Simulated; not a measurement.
# GeSe2 (model cell, started as fluorite): phonons and vibrational spectra, part 2 of 2

The cell of GeSe2 (model cell, started as fluorite) is at rest. What are its phonons? After the zone centre comes a 4×4×4 q mesh on a 12×12×12 k mesh.

DFT PBE, scalar-relativistic, plane waves, PAW; PAW set soft_1.

So far. Step 2 (Modes at Γ): Before it was imposed, the acoustic sum rule was missed by 4.9e-5 eV/Å². Small misses are needed for a sound result but don't prove that mesh and cutoff are converged. The lowest optical mode is real, 68.6 cm⁻¹.

The structure was built from a prototype and need not be the compound's stable phase.

### 3. Response at finite wavevector

Stability and thermal properties need the whole zone. Linear response on a 4×4×4 q mesh gives force constants as far as a supercell of that size would.

Contents of input.yaml:

```yaml
crystal:
  lattice:
    - [0.0, 3.2996480438, 3.2996480438]
    - [3.2996480438, 0.0, 3.2996480438]
    - [3.2996480438, 3.2996480438, 0.0]
  atoms:
    - { symbol: Ge, position: [0.0, 0.0, 0.0] }
    - { symbol: Se, position: [0.25, 0.25, 0.25] }
    - { symbol: Se, position: [0.75, 0.75, 0.75] }
kpoints:
  mp_grid: { grid: [12, 12, 12] }
hamiltonian:
  xc: pbe
  pseudopotentials: { kind: paw, paw: { folder: soft_1 } }
scf:
  occupations: { method: methfessel_paxton, width: 0.2 }
output:
  eigenvalues: true
phonons:
  method: dfpt
  qmesh: [4, 4, 4]
  temperatures: { t_max: 1000, t_step: 50 }
  qpath:
    path:
      - [[0.0, 0.0, 0.0], [0.5, 0.0, 0.5], [0.625, 0.25, 0.625]]
      - [[0.375, 0.375, 0.75], [0.0, 0.0, 0.0], [0.5, 0.5, 0.5], [0.5, 0.25, 0.75], [0.5, 0.0, 0.5]]
    npoints: 10
```

Started as:

```console
$ dft run input.yaml --threads 4 --pin off --max-ram 10240MiB --backend cpu --events-out ev --progress --plain --runs-dir out
```

Numbers of over 12 decimals in the logs are rounded to 6 here.

Output:

```text
Warning: phonons: the dynamical matrix that this run interpolates holds no multipole term above the dipole-dipole one, and a site of this crystal is no centre of inversion, so its interpolated transverse optical and acoustic branches and sound speeds can stay off near Gamma, and the density of states and the thermodynamics with them. What a run solves at a wave vector of phonons.qpoints, Gamma apart, where the deck admits one, is free of this, and under fd what a larger phonons.supercell samples
[...]
Crystal: 3 atoms, lattice volume = 71.851 Å³
Basis set: ecut = 420 eV, 1411 PW (Γ), exchange–correlation on 64×64×64 points (8 copies of the dense FFT grid, shifted against one another)
Bands: 28, of which v1, the nominal top of the filled ones, is band 23 counted from 1 (22 counted from 0)
Symmetry: 48 space group operations
k-points: 72 of 1728
[...]
SCF iter   1: F=—  HF=-15232.720992 eV  |F-HF|=—  |Δ(HF+E_count)|=         —  Δρ=2.99e-2  dr2=1.06e0  ethr=3.10e-3  ⟨swp⟩=5.6  Hψ=7886  notcnv=0
[...]
SCF iter  10: F=-15232.369853 eV  HF=-15232.369853 eV  |F-HF|=5.46e-12  |Δ(HF+E_count)|=  1.82e-11  S|Δr|=    0.00e0  Δρ=2.39e-8  dr2=5.91e-13  ethr=1.00e-12  ⟨swp⟩=5.3  Hψ=9035  notcnv=0
SCF 1 converged in 10 iterations: F = -15232.369853 eV  dr2 = 5.91e-13
[...]
iter 1 solved again at ethr=2.96e-8 eV; its pass at ethr=3.10e-3 eV (dr2=1.36e-5 eV) is discarded
SCF iter   1: F=—  HF=-15232.369851 eV  |F-HF|=—  |Δ(HF+E_count)|=         —  Δρ=2.41e-7  dr2=2.31e-11  ethr=2.96e-8  ⟨swp⟩=2.9  Hψ=12987  notcnv=0
eigensolver tolerance schedule: the retry pair's looser diagonalisation over-reported the residual by 589012.25 of it (diagonalisation noise at an unbounded share of the residual, at the tolerance the schedule requests for it); recorded, not acted on — ethr = c·dr2/N_el stays at c = 1.0e-1
[...]
SCF iter   2: F=—  HF=-15232.369853 eV  |F-HF|=—  |Δ(HF+E_count)|=   2.12e-6  S|Δr|=    0.00e0  Δρ=3.47e-7  dr2=5.08e-11  ethr=1.00e-12  ⟨swp⟩=3.0  Hψ=4878  notcnv=0
SCF iter   3: F=-15232.369853 eV  HF=-15232.369853 eV  |F-HF|=1.09e-11  |Δ(HF+E_count)|=  4.73e-11  S|Δr|=    0.00e0  Δρ=1.37e-7  dr2=6.28e-12  ethr=1.00e-12  ⟨swp⟩=2.3  Hψ=6192  notcnv=0
SCF 2 converged in 3 iterations: F = -15232.369853 eV  dr2 = 6.28e-12
phonons: the bands overlap, so this run is a metal and interpolates without the dipole-dipole term. If the crystal is really an insulator or semiconductor, its LO-TO splitting is missing
NSCF: frozen V_eff on 72 k-points
[...]
DFPT response loops at q = (0, 0, 0) (fractional): preconditioner auto → Kerker (q_TF=auto, 2.533 Å⁻¹) (partly filled bands, converged f_vac=0.083); β = 1.00, the filter's whole step (`scf.mixing.beta` (0.50) is not read by the response loops under this deck's `scf.mixing.preconditioner`; to damp them name `kerker` or `kerker_dos`, under which they read `scf.mixing.beta`, and type it under 1.00, their step now; both keys bind the ground state too); Broyden in place of MSR1
[...]
SCF converged after 10 iterations
[...]
Free energy (F): -15232.369853 eV
[...]
Internal energy: -15232.369145 eV  (E = F + TS)
E sigma→0 (E₀):  -15232.369676 eV
Entropy (-TS):   -0.000708 eV (-0.236 meV/atom)
Fermi energy:    7.767938 eV
[...]
--- Band table (eV; the first three rows and the last of 72) ---
  k-point 0: bands = [... 19 lower, 4.8226, 4.8226, 6.3121, 6.3121, 6.3121, 9.7973, 9.7973, 9.7973, ... 1 higher]
  k-point 1: bands = [... 19 lower, 4.7887, 4.7887, 6.2915, 6.2915, 6.7565, 9.8042, 9.8494, 9.8494, ... 1 higher]
  k-point 2: bands = [... 19 lower, 4.7087, 4.7087, 6.2113, 6.2113, 7.5253, 9.9898, 10.0444, 10.0444, ... 1 higher]
  k-point 71: bands = [... 19 lower, 4.9553, 4.9553, 6.9502, 8.5050, 8.6891, 10.8813, 12.1042, 12.1042, ... 1 higher]
--- Phonons (Γ-DFPT): 2 representative perturbations + reference (Σ response iterations 6) ---
  ASR residual: 4.811e-5 → 0.000e0 eV/Å²; symmetrization residual: 9.953e-7 eV/Å²
  ASR residual per site (eV/Å²): 4.81e-5 8.36e-6 8.36e-6
  Γ frequencies (cm⁻¹): 0.00 0.00 0.00 68.61 68.61 68.61 88.32 88.32 88.32
--- Phonons (arbitrary-q DFPT): 8 irreducible q on the 4×4×4 mesh ---
  q = [0.0000, 0.0000, 0.0000] (star 1, of the zone-centre solve; hermiticity 1.48e-6, symmetrization 3.80e-11): -0.00 0.00 0.00 68.61 68.61 68.61 88.32 88.32 88.32
  q = [0.0000, 0.0000, 0.2500] (star 8, 2 solved perturbations on 936 of 1728 k-point pairs; hermiticity 3.08e-6, symmetrization 1.62e-9): -52.47 -52.47 -34.68 43.67 52.31 52.31 77.57 87.04 87.04
[...]
q = [0.0000, 0.2500, 0.2500] (star 6, 4 solved perturbations in 1608 linear systems a pass and spin channel, the states on 510 of 1728 k-point pairs; hermiticity 5.76e-6, symmetrization 4.65e-8): -36.82 -27.01 -25.96 -25.96 48.67 48.67 51.64 88.97 88.97
[...]
sum rule: each row above includes the acoustic sum rule's correction from the zone centre's row sums; it moved no ω² by more than (0.42 cm⁻¹)²
  mesh force constants: q→R imaginary residual 2.50e-17; ASR residual 4.811e-5 → 0.000e0 eV/Å²; symmetrization residual 4.441e-16 eV/Å²
  interpolated dispersion: 62 rows × 9 modes
  density of states and harmonic sums: on the 16×16×16 q-mesh, interpolated from the force constants of a 4×4×4 supercell (no non-analytic term)
  largest difference from the sums on the solved wave vectors: F 9.90e-3 eV, S 1.18e-5 and C_V 2.03e-6 eV/K
  zero-point energy: 0.021435 eV/cell   skipped modes (ω ≤ 0): 522, of them read as no rigid motion or as one in doubt: 519 (3.646e0 modes/cell left out, lowest -121.12 cm⁻¹)   left out of the sums: 4.05e-1 of the cell's modes: C_V's classical limit lies that fraction below 3 k_B per atom; for a crystal, a wire or a layer, F and S can be off by more, and a phonons.interpolated_qmesh denser along its periods is the remedy for the sampling
```

Elapsed: 16 min, on 4 threads of Arm Neoverse V2, shared host; peak memory 6.7 GiB; 63 min of CPU time.

This step gave:

- sum-rule residual before enforcement: 4.81e-5 eV/Å²
- lowest frequency on the path: -121.1 cm⁻¹
- highest frequency on the path or at a solved wavevector: 104.2 cm⁻¹
- lowest mode on the q mesh (acoustic modes at Γ apart): -121.1 cm⁻¹

Frequencies (cm⁻¹) solved at each irreducible wavevector; negative means imaginary. Frequencies by wavevector, by row:

| q in reciprocal lattice units | star | mode 1 | mode 2 | mode 3 | mode 4 | mode 5 | mode 6 | mode 7 | mode 8 | mode 9 |
| --- | --- | --- | --- | --- | --- | --- | --- | --- | --- | --- |
| 0 0 0 | 1 | 0 | 0 | 0 | 68.6 | 68.6 | 68.6 | 88.3 | 88.3 | 88.3 |
| 0 0 0.25 | 8 | -52.5 | -52.5 | -34.7 | 43.7 | 52.3 | 52.3 | 77.6 | 87 | 87 |
| 0 0 -0.5 | 4 | -85.6 | -53.5 | -53.5 | -50.7 | 59.4 | 59.4 | 62.5 | 62.5 | 75.9 |
| 0 0.25 0.25 | 6 | -36.8 | -27 | -26 | -26 | 48.7 | 48.7 | 51.6 | 89 | 89 |
| 0 0.25 -0.5 | 24 | -103 | -58.9 | -46.8 | 15.2 | 22 | 73 | 76.9 | 82.3 | 86.2 |
| 0 0.25 -0.25 | 12 | -75.6 | -61.2 | -46 | -35.4 | 53.6 | 60.5 | 62.9 | 69 | 87.5 |
| 0 -0.5 -0.5 | 3 | -121.1 | -37.5 | -37.5 | -10.4 | -10.4 | 59 | 67.5 | 67.5 | 99 |
| 0.25 -0.5 -0.25 | 6 | -105.4 | -54.9 | -54.9 | -35.7 | -18.6 | 52.2 | 65.5 | 65.5 | 104.2 |

Interpolated from a 4×4×4 q mesh. The phonon branches at the labelled points (cm⁻¹):

| point | branch 1 | branch 2 | branch 3 | branch 4 | branch 5 | branch 6 | branch 7 | branch 8 | branch 9 |
| --- | --- | --- | --- | --- | --- | --- | --- | --- | --- |
| Γ | 0 | 0 | 0 | 69 | 69 | 69 | 88 | 88 | 88 |
| halfway | -37 | -27 | -26 | -26 | 49 | 49 | 52 | 89 | 89 |
| X | -121 | -38 | -38 | -10 | -10 | 59 | 68 | 68 | 99 |
| halfway | -118 | -38 | -36 | -36 | -24 | 65 | 68 | 70 | 101 |
| U | -110 | -51 | -39 | -32 | -32 | 62 | 71 | 75 | 100 |
| jump to K | -110 | -51 | -39 | -32 | -32 | 62 | 71 | 75 | 100 |
| halfway | -65 | -49 | -40 | 29 | 49 | 56 | 68 | 76 | 91 |
| Γ | 0 | 0 | 0 | 69 | 69 | 69 | 88 | 88 | 88 |
| halfway | -52 | -52 | -35 | 44 | 52 | 52 | 78 | 87 | 87 |
| L | -86 | -54 | -54 | -51 | 59 | 59 | 62 | 62 | 76 |
| halfway | -98 | -61 | -53 | 18 | 34 | 67 | 68 | 79 | 85 |
| W | -105 | -55 | -55 | -36 | -18 | 52 | 66 | 66 | 104 |
| halfway | -116 | -57 | -38 | -34 | 23 | 62 | 66 | 70 | 103 |
| X | -121 | -38 | -38 | -10 | -10 | 59 | 68 | 68 | 99 |

The phonon branches as a text plot (rows in cm⁻¹):

```
    100 |           *******                             *********
     90 |******** **       ******************          *
     81 |  *     ***            ****      ******  *****
     71 |** *    *  **************   ****      *** ******  ******
     62 | ***       ************  ****  ***      **  * **********
     53 |  *********           ******      ****** **     ****
     43 |       *            **  ***      ***       **
     34 |        *                                   **
     24 |                   *   *   *    *   *         *     **
     15 |         **                 *  *  *       *  * *   *  *
      6 | *                         **
     -4 |* *                      **  **                        *
    -13 | * *       ***                 *              * * *
    -23 |    ***      **   *   * *   *   *    *           *     *
    -32 |  *    *****  ******       *     * *           **** ***
    -41 |   *  *     ******* ** **         *   *  *         *****
    -51 |    **          ****  ** **        **  ************  *
    -60 |                    *****           ***  ** ****  ***
    -69 |                                     *     *
    -79 |       *            **                **
    -88 |                   *                    ****
    -98 |        *         *                         ****
   -107 |         **      *                              ****
   -116 |           ******                                   ****
         Γ           X  U|K            Γ         L        W     X
```

Tetrahedra on a 16×16×16 mesh, mean over bins of 2 cm-1. Interpolated from a 4×4×4 q mesh. Phonon density of states against wavenumber; read off at these points:

| wavenumber (cm⁻¹) | phonon density of states (1/cm⁻¹/cell) |
| --- | --- |
| -121.0 | 5.7e-4 |
| -115.0 | 0.00939 |
| -109.0 | 0.0162 |
| -103.0 | 0.0257 |
| -97.0 | 0.0219 |
| -91.0 | 0.0187 |
| -85.0 | 0.0141 |
| -79.0 | 0.00933 |
| -73.0 | 0.0074 |
| -67.0 | 0.00902 |
| -61.0 | 0.0972 |
| -59.0 | 0.0781 |
| -53.0 | 0.0777 |
| -51.0 | 0.0781 |
| -47.0 | 0.0527 |
| -41.0 | 0.0395 |
| -35.0 | 0.0586 |
| -29.0 | 0.0413 |
| -23.0 | 0.0294 |
| -17.0 | 0.0199 |
| -11.0 | 0.0174 |
| -5.0 | 0.0158 |
| 1.0 | 0.0154 |
| 7.0 | 0.0158 |
| 13.0 | 0.0168 |
| 19.0 | 0.0200 |
| 25.0 | 0.0211 |
| 31.0 | 0.0225 |
| 37.0 | 0.0194 |
| 43.0 | 0.0361 |
| 51.0 | 0.0433 |
| 57.0 | 0.0830 |
| 59.0 | 0.0888 |
| 63.0 | 0.101 |
| 69.0 | 0.146 |
| 71.0 | 0.152 |
| 75.0 | 0.102 |
| 81.0 | 0.0578 |
| 87.0 | 0.126 |
| 89.0 | 0.186 |
| 93.0 | 0.0202 |
| 99.0 | 0.0269 |
| 105.0 | 6.0e-5 |

Phonopy on the run's constants, 15x15x15 mesh, Gaussian sigma 2.0 cm-1. Interpolated from a 4×4×4 q mesh. The partial phonon density of states by wavenumber; read off at these points; values in 1/cm⁻¹/cell:

| wavenumber (cm⁻¹) | Ge | Se |
| --- | --- | --- |
| -130.0 | 0 | 0 |
| -125.0 | 0 | 1.1e-4 |
| -120.0 | 0 | 0.00374 |
| -115.0 | 2.9e-5 | 0.00980 |
| -110.0 | 1.2e-4 | 0.0151 |
| -105.0 | 3.3e-4 | 0.0222 |
| -100.0 | 6.8e-4 | 0.0232 |
| -95.0 | 1.0e-3 | 0.0227 |
| -90.0 | 8.5e-4 | 0.0137 |
| -85.0 | 9.4e-4 | 0.0134 |
| -80.0 | 6.0e-4 | 0.00905 |
| -75.0 | 6.9e-4 | 0.00704 |
| -70.0 | 0.00103 | 0.00730 |
| -65.0 | 0.0103 | 0.0410 |
| -62.0 | 0.0171 | 0.0656 |
| -60.0 | 0.0160 | 0.0610 |
| -55.0 | 0.0160 | 0.0592 |
| -50.0 | 0.0127 | 0.0446 |
| -45.0 | 0.0124 | 0.0395 |
| -40.0 | 0.0131 | 0.0264 |
| -35.0 | 0.0295 | 0.0273 |
| -34.1 | 0.0318 | 0.0292 |
| -30.0 | 0.0226 | 0.0281 |
| -25.0 | 0.0186 | 0.0267 |
| -20.0 | 0.00956 | 0.0190 |
| -15.0 | 0.00538 | 0.0166 |
| -10.0 | 0.00369 | 0.00880 |
| -5.0 | 0.00247 | 0.00513 |
| 0.0 | 5.6e-4 | 6.0e-4 |
| 5.0 | 0.00449 | 0.00423 |
| 10.0 | 0.00718 | 0.0105 |
| 15.0 | 0.00456 | 0.0153 |
| 20.0 | 0.00506 | 0.00954 |
| 25.0 | 0.00761 | 0.0181 |
| 30.0 | 0.00779 | 0.0161 |
| 35.0 | 0.00943 | 0.0161 |
| 40.0 | 0.0138 | 0.0148 |
| 45.0 | 0.0192 | 0.0213 |
| 50.0 | 0.0225 | 0.0227 |
| 55.0 | 0.0320 | 0.0247 |
| 60.0 | 0.0489 | 0.0401 |
| 65.0 | 0.0654 | 0.0533 |
| 68.5 | 0.0796 | 0.0650 |
| 70.0 | 0.0785 | 0.0661 |
| 75.0 | 0.0415 | 0.0555 |
| 80.0 | 0.0193 | 0.0508 |
| 85.0 | 0.0163 | 0.0713 |
| 88.7 | 0.0207 | 0.105 |
| 90.0 | 0.0162 | 0.0843 |
| 95.0 | 6.8e-4 | 0.0227 |
| 100.0 | 1.2e-4 | 0.0239 |
| 105.0 | 2.1e-5 | 0.00613 |
| 110.0 | 0 | 4.1e-5 |
| 115.0 | 0 | 0 |

Symmetry leaves 8 wavevectors to solve. The lowest mode among them, the acoustic zeros apart, lies at q = (0, -0.5, -0.5) and is imaginary, 121.1i cm⁻¹, so the energy falls along it.

### 4. Another isotope, element Ge, natural mass 72.63 amu

An isotope changes the mass and not the force constants, so no new electronic calculation is needed; the shifts show which modes move this element.

The same force constants with the mass of Ge changed from 72.630 to 75.921 u (phonopy, no LO-TO term). Both lists are sorted by frequency; levels can cross, so a row need not hold one and the same mode. Modes under 3 cm⁻¹ are left out. Isotope shifts, by row:

| q | rank | natural mass (cm⁻¹) | changed mass (cm⁻¹) |
| --- | --- | --- | --- |
| 0 0 0 | 4 | 68.61 | 67.58 |
| 0 0 0 | 5 | 68.61 | 67.58 |
| 0 0 0 | 6 | 68.61 | 67.58 |
| 0 0 0 | 7 | 88.32 | 88.32 |
| 0 0 0 | 8 | 88.32 | 88.32 |
| 0 0 0 | 9 | 88.32 | 88.32 |
| 0 0 0.25 | 1 | -52.47 | -52.32 |
| 0 0 0.25 | 2 | -52.47 | -52.32 |
| 0 0 0.25 | 3 | -34.68 | -34.37 |
| 0 0 0.25 | 4 | 43.67 | 43.61 |
| 0 0 0.25 | 5 | 52.31 | 51.38 |
| 0 0 0.25 | 6 | 52.31 | 51.38 |
| 0 0 0.25 | 7 | 77.57 | 76.64 |
| 0 0 0.25 | 8 | 87.04 | 86.92 |
| 0 0 0.25 | 9 | 87.04 | 86.92 |
| 0 0 -0.5 | 1 | -85.61 | -85.43 |
| 0 0 -0.5 | 2 | -53.5 | -53.14 |
| 0 0 -0.5 | 3 | -53.5 | -53.14 |
| 0 0 -0.5 | 4 | -50.72 | -50.72 |
| 0 0 -0.5 | 5 | 59.35 | 58.43 |
| 0 0 -0.5 | 6 | 59.35 | 58.43 |
| 0 0 -0.5 | 7 | 62.55 | 62.55 |
| 0 0 -0.5 | 8 | 62.55 | 62.55 |
| 0 0 -0.5 | 9 | 75.9 | 74.39 |
| 0 0.25 0.25 | 1 | -36.82 | -36.82 |
| 0 0.25 0.25 | 2 | -27.01 | -26.99 |
| 0 0.25 0.25 | 3 | -25.96 | -25.75 |
| 0 0.25 0.25 | 4 | -25.96 | -25.75 |
| 0 0.25 0.25 | 5 | 48.67 | 48.18 |
| 0 0.25 0.25 | 6 | 48.67 | 48.18 |
| 0 0.25 0.25 | 7 | 51.64 | 50.54 |
| 0 0.25 0.25 | 8 | 88.97 | 88.62 |
| 0 0.25 0.25 | 9 | 88.97 | 88.62 |

A mode of this element alone would shift by -2.19 %. The highest zone-centre frequency without the field goes from 88.3 to 88.3 cm⁻¹ (+0.0 %). The product of the frequency ratios over all optical modes at Γ is 0.956; the product rule, (m/m′)^(3k/2) (M′/M)^(3/2) with k = 1 such atoms and M the mass of the cell, gives 0.956.

### 5. Isotope substitution, element Se, natural mass 78.971 amu

The same for Se, from 78.97 to 81.92 u.

The same force constants with the mass of Se changed from 78.971 to 81.917 u (phonopy, no LO-TO term). Both lists are sorted by frequency; levels can cross, so a row need not hold one and the same mode. Modes under 3 cm⁻¹ are left out. Isotope shifts, by row:

| q | rank | natural mass (cm⁻¹) | changed mass (cm⁻¹) |
| --- | --- | --- | --- |
| 0 0 0 | 4 | 68.61 | 68.22 |
| 0 0 0 | 5 | 68.61 | 68.22 |
| 0 0 0 | 6 | 68.61 | 68.22 |
| 0 0 0 | 7 | 88.32 | 86.72 |
| 0 0 0 | 8 | 88.32 | 86.72 |
| 0 0 0 | 9 | 88.32 | 86.72 |
| 0 0 0.25 | 1 | -52.47 | -51.64 |
| 0 0 0.25 | 2 | -52.47 | -51.64 |
| 0 0 0.25 | 3 | -34.68 | -34.29 |
| 0 0 0.25 | 4 | 43.67 | 42.93 |
| 0 0 0.25 | 5 | 52.31 | 52.12 |
| 0 0 0.25 | 6 | 52.31 | 52.12 |
| 0 0 0.25 | 7 | 77.57 | 76.93 |
| 0 0 0.25 | 8 | 87.04 | 85.56 |
| 0 0 0.25 | 9 | 87.04 | 85.56 |
| 0 0 -0.5 | 1 | -85.61 | -84.2 |
| 0 0 -0.5 | 2 | -53.5 | -52.82 |
| 0 0 -0.5 | 3 | -53.5 | -52.82 |
| 0 0 -0.5 | 4 | -50.72 | -49.8 |
| 0 0 -0.5 | 5 | 59.35 | 59.02 |
| 0 0 -0.5 | 6 | 59.35 | 59.02 |
| 0 0 -0.5 | 7 | 62.55 | 61.41 |
| 0 0 -0.5 | 8 | 62.55 | 61.41 |
| 0 0 -0.5 | 9 | 75.9 | 75.77 |
| 0 0.25 0.25 | 1 | -36.82 | -36.15 |
| 0 0.25 0.25 | 2 | -27.01 | -26.53 |
| 0 0.25 0.25 | 3 | -25.96 | -25.66 |
| 0 0.25 0.25 | 4 | -25.96 | -25.66 |
| 0 0.25 0.25 | 5 | 48.67 | 48.18 |
| 0 0.25 0.25 | 6 | 48.67 | 48.18 |
| 0 0.25 0.25 | 7 | 51.64 | 51.62 |
| 0 0.25 0.25 | 8 | 88.97 | 87.66 |
| 0 0.25 0.25 | 9 | 88.97 | 87.66 |

A mode of this element alone would shift by -1.81 %. The highest zone-centre frequency without the field goes from 88.3 to 86.7 cm⁻¹ (-1.8 %). The product of the frequency ratios over all optical modes at Γ is 0.931; the product rule, (m/m′)^(3k/2) (M′/M)^(3/2) with k = 2 such atoms and M the mass of the cell, gives 0.931.

### 6. Summary of results

| Quantity | Value |
| --- | --- |
| space group (within 0.01 Å) | Fm-3m |
| volume per atom | 24.0 Å³ |
| electronic character | no gap on this mesh |
| highest optical mode at the zone centre (no LO-TO term) | 88.3 cm⁻¹ |
| lowest optical zone-centre mode | 68.6 cm⁻¹ |
| lowest mode on the q mesh (acoustic modes at Γ apart) | -121 cm⁻¹ |
| highest frequency on the path or at a solved wavevector | 104 cm⁻¹ |
| imaginary modes on the 4×4×4 q mesh | yes |

In words: Modes are clearly imaginary (beyond 10i cm⁻¹) at 7 of the 8 irreducible wavevectors, most at q = (0, -0.5, -0.5) (121.1i cm⁻¹), so this structure is not a minimum of the energy. The optical modes at Γ span 69 to 88 cm⁻¹. The highest mode in this list at Γ, 88.3 cm⁻¹, is mostly motion of Se (100 % of the kinetic energy). With no gap, or one that is small against the smearing, the frequencies hang on the k mesh and the smearing, most of all near Kohn anomalies. The starting cell was built on a prototype and not taken from a measurement, so the phase need not exist. These are harmonic frequencies at zero temperature: anharmonic shifts, linewidths and thermal expansion are left out.

[Logs are printed without paths, hosts, clocks, repeated set-up lines and the standing remarks that a program may print on its own settings, such as how far it seeks lower states.]

[Hosts, paths, dates, database ids (printed as entryN), source tags and the programs' standing remarks are cut or masked in the printed files.]
